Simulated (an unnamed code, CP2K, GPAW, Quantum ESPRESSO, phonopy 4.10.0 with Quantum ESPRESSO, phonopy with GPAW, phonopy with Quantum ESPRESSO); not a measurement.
# KZr3 (Fm-3m): zone-centre modes from displaced atoms

Wanted: relaxed cell and Γ modes of KZr3 (Fm-3m), from more than one program.

Method: DFT PBEsol, scalar-relativistic, plane waves, PseudoDojo norm-conserving pseudopotentials (first level), in Quantum ESPRESSO 7.5.

The structure was built from a prototype and need not be the compound's stable phase.

### Step 1. The structure

The structure is cubic, space group Fm-3m (No. 225). Conventional cell: a = 8.168 Å, b = 8.168 Å, c = 8.168 Å, α = 90.00°, β = 90.00°, γ = 90.00°. Nearest to K lie 8 Zr at 3.54 Å. Nearest to Zr lie 8 Zr at 3.54 Å. Zr has 4 Zr at 3.54 Å and 4 K at 3.54 Å nearest. Farther neighbours are not listed.

### Step 2. A probe with smearing

A cheap run with smearing and empty bands tells whether the crystal has a gap, which sets the smearing width and the k meshes later on.

This step: DFT PBEsol, scalar-relativistic, plane waves, PAW; PAW set soft_1 (unnamed code).

The input, input.yaml:

```yaml
crystal:
  lattice:
    - [-4.08389478, 0.0, 4.08389478]
    - [0.0, 4.08389478, 4.08389478]
    - [-4.08389478, 4.08389478, 0.0]
  atoms:
    - { symbol: K, position: [0.0, 0.0, 0.0] }
    - { symbol: Zr, position: [0.5, 0.5, 0.5] }
    - { symbol: Zr, position: [0.75, 0.75, 0.75] }
    - { symbol: Zr, position: [0.25, 0.25, 0.25] }
kpoints:
  mp_grid: { grid: [4, 4, 4] }
hamiltonian:
  xc: pbesol
  pseudopotentials: { kind: paw, paw: { folder: soft_1 }, xc_functional: pbe }
scf:
  occupations: { method: gaussian, width: 0.1 }
output:
  forces: true
  stress: true
  eigenvalues: true
```

Command:

```sh
$ dft run input.yaml --threads 4 --pin off --max-ram 9216MiB --backend cpu --events-out ev --progress --plain --runs-dir out
```

Numbers of over 12 decimals in the logs are rounded to 6 here.

The log of the run:

```text
Engine: dft, aarch64-unknown-linux-gnu
Pseudopotentials: kind: paw
Pseudopotential: K, paw, valence charge 9, recommended cutoff 420 eV (normal), soft_1/K.paw
Pseudopotential: Zr, paw, valence charge 12, recommended cutoff 420 eV (normal), soft_1/Zr.paw
Functional definition: PBEsol
  exchange = pbesol_x
  correlation = pbesol_c
Crystal: 4 atoms, lattice volume = 136.224 Å³
Basis set: ecut = 420 eV, 2685 PW (Γ), exchange–correlation on 80×80×80 points (8 copies of the dense FFT grid, shifted against one another)
Bands: 27, of which v1, the nominal top of the filled ones, is band 23 counted from 1 (22 counted from 0)
Symmetry: 48 space group operations
Space group: Fm-3m (ITA 225), of the structure as read, at distance tolerance 5.1e-5 Å
k-points: 8 of 64
Non-local potential: K, projectors of the file, l = 0: 3, l = 1: 2, l = 2: 2
Non-local potential: Zr, projectors of the file, l = 0: 3, l = 1: 2, l = 2: 2, l = 3: 1
[...]
E_smearing   = -0.089082  (= −TS)
  E_closure    = -0.000000  (closes the sum)
  Σ components = -13896.452042   (vs F -13896.452042, Δ=0.00e0)
--- Forces (eV/Å), atoms counted from 1 ---
  atom   1  K      0.00000000     0.00000000     0.00000000
  atom   2  Zr    -0.00000000     0.00000000    -0.00000000
  atom   3  Zr    -0.00000000    -0.00000000     0.00000000
  atom   4  Zr    -0.00000000    -0.00000000     0.00000000
  max |Σ_I F_I| component: 2.89e-18 eV/Å
--- Stress (GPa, compression-positive) ---
      -10.445720      -0.000000      -0.000000
        0.000000     -10.445720      -0.000000
        0.000000       0.000000     -10.445720
  P = ⅓ Tr σ = -10.4457 GPa (-104.457 kbar)
--- Band table (eV; the first three rows and the last of 8) ---
  k-point 0: bands = [... 19 lower, 7.3535, 7.3535, 7.3535, 7.6004, 7.6004, 7.6004, 9.2754, 9.2754]
  k-point 1: bands = [... 19 lower, 6.9720, 7.1425, 7.4179, 7.4179, 7.5834, 7.5834, 8.8836, 8.8836]
  k-point 2: bands = [... 19 lower, 7.1894, 7.2041, 7.5038, 7.5038, 7.5946, 7.5946, 8.2276, 8.3308]
  k-point 7: bands = [... 19 lower, 6.6634, 7.5755, 7.5755, 7.6864, 8.0640, 8.1821, 8.1821, 8.1848]
[key lines of the parts left out:]
SCF converged after 8 iterations
Free energy (F): -13896.452042 eV
Fermi energy:    7.618150 eV
```

Elapsed: 0.68 s, on 4 threads of Arm Neoverse V2, shared host; peak memory 0.39 GiB.

Worked out from the results:

| Quantity | Value |
| --- | --- |
| pressure | -10.45 GPa |
| volume per atom | 34.06 Å³ |
| gap on the k-mesh | 0 eV |

No gap opens on this mesh, so smearing is kept; the start stands at -10 GPa.

### Step 3. Relaxing the cell, Quantum ESPRESSO PBEsol

A level has its own equilibrium cell, which is sought here; levels that aren't relaxed below take the first one's cell. Plane waves with PseudoDojo NC potentials: the basis doesn't move with the atoms and converges with the cutoff.

This step: DFT PBEsol, scalar-relativistic, plane waves, PseudoDojo norm-conserving pseudopotentials (Quantum ESPRESSO 7.5).

The input, relax.py:

```python
import os
import numpy as np
from ase.io import read, write
from ase.calculators.espresso import Espresso, EspressoProfile
from ase.constraints import FixSymmetry
from ase.optimize import BFGS
from ase.filters import FrechetCellFilter

def calculator(label):
    return Espresso(profile=EspressoProfile(command='mpirun -n 4 pw.x -nk 4', pseudo_dir=os.path.abspath('pseudo')), directory=label,
                    pseudopotentials={'K': 'K.upf', 'Zr': 'Zr.upf'}, kpts=(10, 10, 10),
                    input_data=dict(ecutwfc=77.0, ecutrho=308.0, occupations='smearing', smearing='fd', degauss=0.00735, conv_thr=1e-10,
                                    mixing_beta=0.7, electron_maxstep=200, tprnfor=True, tstress=True, disk_io='none'))

atoms = read('POSCAR')
atoms.set_constraint(FixSymmetry(atoms, symprec=1e-3))
atoms.calc = calculator('relax')
opt = BFGS(FrechetCellFilter(atoms), trajectory='relax.traj')
if not opt.run(fmax=0.002, steps=80):
    raise RuntimeError('relaxation not converged')
print('cell', atoms.cell.cellpar().round(4), 'volume per atom', round(atoms.get_volume() / len(atoms), 4))
```

The input, POSCAR:

```
K  Zr
 1.0000000000000000
    -4.0838947799999996    0.0000000000000000    4.0838947799999996
     0.0000000000000000    4.0838947799999996    4.0838947799999996
    -4.0838947799999996    4.0838947799999996    0.0000000000000000
 K   Zr 
   1   3
Direct
 -0.0000000000000000  0.0000000000000000 -0.0000000000000000
  0.5000000000000000  0.5000000000000000  0.5000000000000000
  0.7500000000000000  0.7500000000000000  0.7500000000000000
  0.2500000000000000  0.2500000000000000  0.2500000000000000
```

Command:

```sh
$ python relax.py
```

The log of the run:

```text
[clock times left out]
Step          Energy          fmax
BFGS:    0    -4941.318851        2.176463
BFGS:    1    -4941.516372        2.059977
BFGS:    2    -4942.494939        1.160965
BFGS:    3    -4942.856421        0.003191
BFGS:    4    -4942.856421        0.000362
cell [ 5.1847  5.1847  5.1847 60.     60.     60.    ] volume per atom 24.6376
```

Relaxation path:

```
step  energy less that of the first step (eV)  volume (Å³)
   1                                   0.0000       136.22
   2                                  -0.1975       133.08
   3                                  -1.1761       114.55
   4                                  -1.5376        98.59
   5                                  -1.5376        98.55
```

```
conventional cell, symmetrised  before  after   change
                         a (Å)   8.168  7.332  -10.2 %
                         b (Å)   8.168  7.332  -10.2 %
                         c (Å)   8.168  7.332  -10.2 %
              volume (Å³/atom)   34.06  24.64  -27.7 %
```

Final coordinates:

```xyz
4
Lattice="-3.6661 0.0000 3.6661 0.0000 3.6661 3.6661 -3.6661 3.6661 0.0000" Properties=species:S:1:pos:R:3 pbc="T T T"
K     0.0000    0.0000    0.0000
Zr   -3.6661    3.6661    3.6661
Zr   -5.4992    5.4992    5.4992
Zr   -1.8331    1.8331    1.8331
```

Worked out from the results:

| Property | Result |
| --- | --- |
| volume per atom | 24.64 Å³ |

The cutoff is raised for this step, since the stress converges more slowly than the forces and a low one would shrink the cell.

### Step 4. Displaced cells, Quantum ESPRESSO PBEsol (own cell)

At the zone centre all cells move alike, so single atoms of the unit cell are moved, by 0.01 Å along the few directions that symmetry leaves unlike.

The input, forces.py:

```python
import os
import numpy as np
from ase.io import read, write
from ase.calculators.espresso import Espresso, EspressoProfile
from glob import glob

def calculator(label):
    return Espresso(profile=EspressoProfile(command='mpirun -n 4 pw.x -nk 4', pseudo_dir=os.path.abspath('pseudo')), directory=label,
                    pseudopotentials={'K': 'K.upf', 'Zr': 'Zr.upf'}, kpts=(10, 10, 10),
                    input_data=dict(ecutwfc=66.0, ecutrho=264.0, occupations='smearing', smearing='fd', degauss=0.00735, conv_thr=1e-10,
                                    mixing_beta=0.7, electron_maxstep=200, tprnfor=True, tstress=False, disk_io='none'))

forces = []
for name in sorted(glob('POSCAR-*')):
    atoms = read(name, format='vasp')
    atoms.calc = calculator(name.replace('POSCAR', 'disp'))
    forces.append(atoms.get_forces())
    print(name, 'energy', round(atoms.get_potential_energy(), 6), 'eV  largest force', round(float(abs(forces[-1]).max()), 5), 'eV/A', flush=True)
np.save('forces.npy', np.array(forces))
```

The input, POSCAR:

```
K  Zr
 1.0000000000000000
    -3.6661432999999977    0.0000000000000000    3.6661432999999977
     0.0000000000000000    3.6661432999999990    3.6661432999999977
    -3.6661432999999986    3.6661432999999999    0.0000000000000000
 K   Zr 
   1   3
Direct
 -0.0000000000000000  0.0000000000000000 -0.0000000000000000
  0.4999999999999999  0.5000000000000000  0.5000000000000000
  0.7499999999999999  0.7500000000000000  0.7500000000000000
  0.2500000000000000  0.2500000000000000  0.2500000000000000
```

The input, displace.py:

```python
import phonopy
from phonopy.interface.calculator import read_crystal_structure, write_supercells_with_displacements

cell, info = read_crystal_structure('POSCAR', interface_mode='vasp')
ph = phonopy.Phonopy(cell, supercell_matrix=[1, 1, 1], primitive_matrix='P')
ph.generate_displacements(distance=0.01)
write_supercells_with_displacements('vasp', ph.supercell, ph.supercells_with_displacements)
ph.save('phonopy_disp.yaml')
print(len(ph.supercells_with_displacements), 'displaced supercells of', len(ph.supercell), 'atoms')
```

Command:

```sh
$ python displace.py
$ python forces.py
```

The log of the run:

```text
POSCAR-001 energy -4942.854325 eV  largest force 0.02581 eV/A
POSCAR-002 energy -4942.85431 eV  largest force 0.028 eV/A
POSCAR-003 energy -4942.8544 eV  largest force 0.01523 eV/A
```

The largest force components lie between 0.015 and 0.028 eV/Å.

### Step 5. Force constants by phonopy, Quantum ESPRESSO PBEsol (own cell)

Forces over shifts give the constants, symmetry fills in the rest, and the drift of the forces is removed so that the acoustic modes vanish at Γ.

The input, phonons.py:

```python
import numpy as np
import phonopy

ph = phonopy.load('phonopy_disp.yaml', produce_fc=False, is_nac=False)
f = np.load('forces.npy')
ph.forces = f - f.mean(axis=1, keepdims=True)
ph.produce_force_constants()
ph.symmetrize_force_constants()
ph.run_qpoints([[0, 0, 0]])
print('THz', np.round(ph.qpoints.frequencies[0], 3))
ph.set_irreps([0, 0, 0], degeneracy_tolerance=0.05)
ph.show_irreps()
```

Command:

```sh
$ python phonons.py
```

The log of the run:

```text
THz [-0.    -0.     0.     1.393  1.393  1.393  3.807  3.807  3.807  5.341
  5.341  5.341]

-------------------------------
  Irreducible representations
-------------------------------
q-point: [0. 0. 0.]
Point group: m-3m
Point group at q-point: m-3m

Original rotation matrices:

     1         2         3         4         5         6
 --------  --------  --------  --------  --------  --------
  1  0  0  -1  0  0   1  1  1  -1 -1 -1   0  1  0   0 -1  0
  0  1  0   0 -1  0   0  0 -1   0  0  1   1  0  0  -1  0  0
  0  0  1   0  0 -1  -1  0  0   1  0  0  -1 -1 -1   1  1  1

     7         8         9        10        11        12
 --------  --------  --------  --------  --------  --------
  0  0 -1   0  0  1   0  0  1   0  0 -1  -1  0  0   1  0  0
  1  1  1  -1 -1 -1  -1 -1 -1   1  1  1   0 -1  0   0  1  0
  0 -1  0   0  1  0   1  0  0  -1  0  0   1  1  1  -1 -1 -1

    13        14        15        16        17        18
 --------  --------  --------  --------  --------  --------
 -1 -1 -1   1  1  1   0 -1  0   0  1  0   0  0  1   0  0 -1
  0  0  1   0  0 -1  -1  0  0   1  0  0   0  1  0   0 -1  0
  0  1  0   0 -1  0   0  0 -1   0  0  1  -1 -1 -1   1  1  1

    19        20        21        22        23        24
 --------  --------  --------  --------  --------  --------
 -1  0  0   1  0  0  -1 -1 -1   1  1  1   0 -1  0   0  1  0
  0  0 -1   0  0  1   1  0  0  -1  0  0   1  1  1  -1 -1 -1
  0 -1  0   0  1  0   0  0  1   0  0 -1  -1  0  0   1  0  0

    25        26        27        28        29        30
 --------  --------  --------  --------  --------  --------
  1  0  0  -1  0  0   1  1  1  -1 -1 -1   0  1  0   0 -1  0
 -1 -1 -1   1  1  1   0 -1  0   0  1  0   0  0  1   0  0 -1
  0  1  0   0 -1  0   0  0 -1   0  0  1   1  0  0  -1  0  0

    31        32        33        34        35        36
 --------  --------  --------  --------  --------  --------
  0  0 -1   0  0  1  -1 -1 -1   1  1  1   0 -1  0   0  1  0
[...]
37        38        39        40        41        42
 --------  --------  --------  --------  --------  --------
[...]
43        44        45        46        47        48
 --------  --------  --------  --------  --------  --------
[...]
Transformation matrix:

-0.500  0.000 -0.500
 0.000  0.500  0.500
 0.500  0.500  0.000

Rotation matrices after transformation matrix:

     E         i        C4        S4       C4^2       sgh
 --------  --------  --------  --------  --------  --------
[...]
C4        S4       C4^2       sgh       C2        sgd
 --------  --------  --------  --------  --------  --------
[...]
C4^2       sgh       C2        sgd       C3        S6
 --------  --------  --------  --------  --------  --------
[...]
C2        sgd       C3        S6        C4        S4
 --------  --------  --------  --------  --------  --------
[...]
C3        S6        C2        sgd       C3        S6
 --------  --------  --------  --------  --------  --------
[...]
C4        S4        C3        S6        C4        S4
 --------  --------  --------  --------  --------  --------
[...]
0  1  0   0 -1  0   0  0  1   0  0 -1   0  0  1   0  0 -1
  1  0  0  -1  0  0   1  0  0  -1  0  0   0 -1  0   0  1  0

    C3        S6        C2        sgd       C3        S6
 --------  --------  --------  --------  --------  --------
  0 -1  0   0  1  0  -1  0  0   1  0  0   0 -1  0   0  1  0
  0  0  1   0  0 -1   0  0  1   0  0 -1   0  0 -1   0  0  1
 -1  0  0   1  0  0   0  1  0   0 -1  0   1  0  0  -1  0  0

    C2        sgd       C3        S6        C4        S4
 --------  --------  --------  --------  --------  --------
 -1  0  0   1  0  0   0  1  0   0 -1  0   1  0  0  -1  0  0
  0  0 -1   0  0  1   0  0 -1   0  0  1   0  0 -1   0  0  1
  0 -1  0   0  1  0  -1  0  0   1  0  0   0  1  0   0 -1  0

Character table:

  1 (  -0.000): T1u
    ( 3,   0.0) ( 3, 180.0) ( 1,   0.0) ( 1, 180.0) ( 1, 180.0) ( 1,   0.0)
    ( 1,   0.0) ( 1, 180.0) ( 1, 180.0) ( 1,   0.0) ( 1, 180.0) ( 1,   0.0)
    ( 1, 180.0) ( 1,   0.0) ( 1, 180.0) ( 1,   0.0) ( 0,   0.0) ( 0,   0.0)
    ( 1, 180.0) ( 1,   0.0) ( 0,   0.0) ( 0,   0.0) ( 1,   0.0) ( 1, 180.0)
    ( 0,   0.0) ( 0,   0.0) ( 1, 180.0) ( 1,   0.0) ( 0,   0.0) ( 0,   0.0)
    ( 1,   0.0) ( 1, 180.0) ( 0,   0.0) ( 0,   0.0) ( 1,   0.0) ( 1, 180.0)
    ( 0,   0.0) ( 0,   0.0) ( 1, 180.0) ( 1,   0.0) ( 0,   0.0) ( 0,   0.0)
    ( 1, 180.0) ( 1,   0.0) ( 0,   0.0) ( 0,   0.0) ( 1,   0.0) ( 1, 180.0)

  4 (   1.393): T2g
    ( 3,   0.0) ( 3,   0.0) ( 1, 180.0) ( 1, 180.0) ( 1, 180.0) ( 1, 180.0)
    ( 1, 180.0) ( 1, 180.0) ( 1, 180.0) ( 1, 180.0) ( 1,   0.0) ( 1,   0.0)
    ( 1, 180.0) ( 1, 180.0) ( 1,   0.0) ( 1,   0.0) ( 0,   0.0) ( 0,   0.0)
    ( 1,   0.0) ( 1,   0.0) ( 0,   0.0) ( 0,   0.0) ( 1, 180.0) ( 1, 180.0)
    ( 0,   0.0) ( 0,   0.0) ( 1,   0.0) ( 1,   0.0) ( 0,   0.0) ( 0,   0.0)
    ( 1, 180.0) ( 1, 180.0) ( 0,   0.0) ( 0,   0.0) ( 1, 180.0) ( 1, 180.0)
    ( 0,   0.0) ( 0,   0.0) ( 1,   0.0) ( 1,   0.0) ( 0,   0.0) ( 0,   0.0)
    ( 1,   0.0) ( 1,   0.0) ( 0,   0.0) ( 0,   0.0) ( 1, 180.0) ( 1, 180.0)

  7 (   3.807): T1u
[...]
10 (   5.341): T1u
    ( 3,   0.0) ( 3, 180.0) ( 1,   0.0) ( 1, 180.0) ( 1, 180.0) ( 1,   0.0)
    ( 1,   0.0) ( 1, 180.0) ( 1, 180.0) ( 1,   0.0) ( 1, 180.0) ( 1,   0.0)
    ( 1, 180.0) ( 1,   0.0) ( 1, 180.0) ( 1,   0.0) ( 0,   0.0) ( 0,   0.0)
    ( 1, 180.0) ( 1,   0.0) ( 0,   0.0) ( 0,   0.0) ( 1,   0.0) ( 1, 180.0)
    ( 0,   0.0) ( 0,   0.0) ( 1, 180.0) ( 1,   0.0) ( 0,   0.0) ( 0,   0.0)
    ( 1,   0.0) ( 1, 180.0) ( 0,   0.0) ( 0,   0.0) ( 1,   0.0) ( 1, 180.0)
    ( 0,   0.0) ( 0,   0.0) ( 1, 180.0) ( 1,   0.0) ( 0,   0.0) ( 0,   0.0)
    ( 1, 180.0) ( 1,   0.0) ( 0,   0.0) ( 0,   0.0) ( 1,   0.0) ( 1, 180.0)
```

Worked out from the results:

```yaml
highest_optical_zone_centre_mode_no_lo_to_term: 178.2 cm⁻¹
lowest_optical_zone_centre_mode: 46.45 cm⁻¹
```

No LO-TO term; unit eigenvectors of the mass-weighted matrix. Modes at Γ, with each element's share of the kinetic energy:

```
mode  frequency (cm⁻¹)  symmetry  K %  Zr %
   1               0.0       T1u   13    87
   2               0.0       T1u   12    88
   3               0.0       T1u   12    88
   4              46.5       T2g    0   100
   5              46.5       T2g    0   100
   6              46.5       T2g    0   100
   7             127.0       T1u   15    85
   8             127.0       T1u   15    85
   9             127.0       T1u   15    85
  10             178.2       T1u   72    28
  11             178.2       T1u   72    28
  12             178.2       T1u   72    28
```

Displacements in mode 5 (46.5 cm⁻¹), the largest set to 1:
```
K1   0.00  0.00  0.00
Zr2  0.00  0.00  0.00
Zr3  0.00  0.37  1.00
Zr4  0.00 -0.37 -1.00
```

Displacements in mode 7 (127.0 cm⁻¹), the largest set to 1:
```
K1   0.45  0.59 -0.72
Zr2 -0.62 -0.81  1.00
Zr3  0.21  0.28 -0.35
Zr4  0.21  0.28 -0.35
```

The lowest optical mode at Γ lies at 46 cm⁻¹.

### Step 6. The level's own cell, GPAW LDA

A level has its own equilibrium cell, which is sought here; levels that aren't relaxed below take the first one's cell. Plane waves don't move with the atoms and converge with the cutoff; the PAW setups add fixed atomic parts.

This step: DFT LDA, scalar-relativistic, plane waves, GPAW PAW setups (GPAW 26.7.0).

The input, relax.py:

```python
import os
import numpy as np
from ase.io import read, write
from gpaw import GPAW, PW, FermiDirac
from ase.constraints import FixSymmetry
from ase.optimize import BFGS
from ase.filters import FrechetCellFilter

def calculator(label):
    return GPAW(mode=PW(650), xc='LDA', kpts={'size': (10, 10, 10), 'gamma': True}, occupations=FermiDirac(0.1),
                convergence={'forces': 1e-4, 'density': 1e-7}, maxiter=200, txt=label + '.txt')

atoms = read('POSCAR')
atoms.set_constraint(FixSymmetry(atoms, symprec=1e-3))
atoms.calc = calculator('relax')
opt = BFGS(FrechetCellFilter(atoms), trajectory='relax.traj')
if not opt.run(fmax=0.002, steps=80):
    raise RuntimeError('relaxation not converged')
print('cell', atoms.cell.cellpar().round(4), 'volume per atom', round(atoms.get_volume() / len(atoms), 4))
```

POSCAR is that of step 4.

Command:

```sh
$ mpirun -n 4 gpaw python relax.py
```

The log of the run:

```text
[clock times left out]
Step          Energy          fmax
BFGS:    0      -22.336847        0.393796
BFGS:    1      -22.343083        0.358641
BFGS:    2      -22.372074        0.012036
BFGS:    3      -22.372139        0.000391
cell [ 5.106  5.106  5.106 60.    60.    60.   ] volume per atom 23.5331
cell [ 5.106  5.106  5.106 60.    60.    60.   ] volume per atom 23.5331
cell [ 5.106  5.106  5.106 60.    60.    60.   ] volume per atom 23.5331
cell [ 5.106  5.106  5.106 60.    60.    60.   ] volume per atom 23.5331
```

Relaxation path:

```
step  energy less that of the first step (eV)  volume (Å³)
   1                                   0.0000        98.55
   2                                  -0.0062        98.14
   3                                  -0.0352        94.00
   4                                  -0.0353        94.13
```

```
conventional cell, symmetrised  before  after  change
                         a (Å)   7.332  7.221  -1.5 %
                         b (Å)   7.332  7.221  -1.5 %
                         c (Å)   7.332  7.221  -1.5 %
              volume (Å³/atom)   24.64  23.53  -4.5 %
```

The relaxed structure:

```cif
data_structure
_symmetry_space_group_name_H-M 'P 1'
_symmetry_Int_Tables_number 1
_cell_length_a 5.1060
_cell_length_b 5.1060
_cell_length_c 5.1060
_cell_angle_alpha 60.000
_cell_angle_beta 60.000
_cell_angle_gamma 60.000
_cell_volume 94.13
loop_
_atom_site_label
_atom_site_type_symbol
_atom_site_fract_x
_atom_site_fract_y
_atom_site_fract_z
_atom_site_occupancy
K1 K 0.00000 0.00000 0.00000 1
Zr2 Zr 0.50000 0.50000 0.50000 1
Zr3 Zr 0.75000 0.75000 0.75000 1
Zr4 Zr 0.25000 0.25000 0.25000 1
```

Worked out from the results:

| Item | Value |
| --- | --- |
| volume per atom | 23.53 Å³ |

Its volume is 4.5 % below that of the first level. The cutoff is raised for this step, since the stress converges more slowly than the forces and a low one would shrink the cell.

(Part 1 of 2 ends here.)

[Host names and launcher messages were left out of these logs when they were recorded.]

[Logs are printed without paths, hosts, clocks, repeated set-up lines and the standing remarks that a program may print on its own settings, such as how far it seeks lower states.]

[Hosts, paths, dates, database ids (printed as entryN), source tags and the programs' standing remarks are cut or masked in the printed files.]
